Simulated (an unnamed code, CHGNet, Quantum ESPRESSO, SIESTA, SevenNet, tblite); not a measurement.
# Which run comes nearest? Random fluorite-type alloy of CaF2 and CdF2 (96 atoms)

The cell holds 96 atoms: 28 Ca, 64 F and 4 Cd. Its edges and angles: a = 10.908 Å, b = 10.908 Å, c = 10.908 Å, α = 90.0°, β = 90.0°, γ = 90.0°. It derives from CaF2 (fluorite-type), repeated 2×2×2. Fluorite-type CaF2, 2 x 2 x 2 conventional cells, 4 of 32 Ca sites given to Cd at random (x = 0.125), lattice by Vegard's rule (a = 5.454 Å); every coordinate displaced by a Gaussian of 0.09 Å. Then every atom was moved at random, 0.03 Å r.m.s. a Cartesian component.

Geometry: as in the input.

The reference, a calculation:

```
method                                           : Kohn-Sham DFT, PBE, SSSP efficiency 1.3.0 pseudopotentials, plane waves (Quantum ESPRESSO 7.5); sssp-pbe-1.3.0-efficiency, cutoffs 60/480 Ry, Γ point
r.m.s. force component                           : 0.7638 eV/Å
longest force                                    : 2.835 eV/Å
pressure                                         : 5.406 GPa
gap (highest filled to lowest empty level) : 4.5 eV
time                                             : 4.1 min on 4 MPI ranks of Arm Neoverse V1, shared host
CPU time                                         : 16 min
```

**Question.** The same geometry is run in other programs. How far does each lie from the reference?
- SIESTA PBE, DZP, shift 0.01 Ry, mesh 500 Ry (SIESTA 5.4.2; 2 MPI ranks)
- SIESTA PBE, DZP, shift 0.01 Ry, mesh 100 Ry (SIESTA 5.4.2; 2 MPI ranks)
- SevenNet l3i5 potential (SevenNet l3i5; 1 thread)
- CHGNet r2SCAN potential (CHGNet r2SCAN; 1 thread)
- SIESTA PBE, SZ, shift 0.01 Ry, mesh 500 Ry (SIESTA 5.4.2; 1 thread)
- CHGNet 0.3.0 potential (CHGNet 0.3.0; 1 thread)

Differences are against the plane-wave reference, forces as r.m.s. over components; share is that over the reference's r.m.s. force, slope the least-squares factor from reference forces to these. Total energies of different programs have different zeros and aren't compared.

```tsv
run	Δ force, r.m.s. (meV/Å)	share (%)	slope	Δ pressure (GPa)	Δ gap (eV)	cores	CPU time	memory (GiB)
reference	-	-	-	-	-	4	16 min	4.5
SIESTA PBE, DZP, shift 0.01 Ry, mesh 500 Ry	317	41.5	1.348	0.972	-0.203	2	-	-
SIESTA PBE, DZP, shift 0.01 Ry, mesh 100 Ry (coarse)	318	41.6	1.345	1.09	-0.203	2	-	-
SevenNet l3i5 potential	40.1	5.25	0.977	0.0475	-	1	-	-
CHGNet r2SCAN potential	213	27.8	0.729	-3.70	-	1	-	-
SIESTA PBE, SZ, shift 0.01 Ry, mesh 500 Ry (coarse)	348	45.5	1.377	-5.56	-2.37	1	-	-
CHGNet 0.3.0 potential	93.2	12.2	0.906	0.0203	-	1	-	-
```

Rows marked coarse were listed beforehand as settings not expected to be converged; some can still land near the reference.

CPU time is summed over cores on a shared host, where runs went side by side, so it is rough. Memory under MPI is the largest rank's times the ranks.

The PBE run in local orbitals, coarse settings apart, differs by 42 % (SIESTA PBE, DZP, shift 0.01 Ry, mesh 500 Ry); basis, grid and potentials can all enter, and differences of this size make the forces unusable. Machine-learned potentials differ by 5.3 % (SevenNet l3i5 potential) to 28 % (CHGNet r2SCAN potential); they were trained on other programs' data, some at another functional. Runs with settings chosen to be coarse differ by 42 % (SIESTA PBE, DZP, shift 0.01 Ry, mesh 100 Ry) to 46 % (SIESTA PBE, SZ, shift 0.01 Ry, mesh 500 Ry), their programs' other errors included. Of the electronic-structure runs, SIESTA PBE, DZP, shift 0.01 Ry, mesh 500 Ry is among the nearest, at 42 %. Machine-learned potentials mimic data converged in k, so the reference's own k-point error enters their differences. The electronic-structure runs sample only Γ, in a cell whose shortest periodic width is 11 Å.

[Logs are printed without paths, hosts, clocks, repeated set-up lines and the standing remarks that a program may print on its own settings, such as how far it seeks lower states.]

[Hosts, paths, dates, database ids (printed as entryN), source tags and the programs' standing remarks are cut or masked in the printed files.]
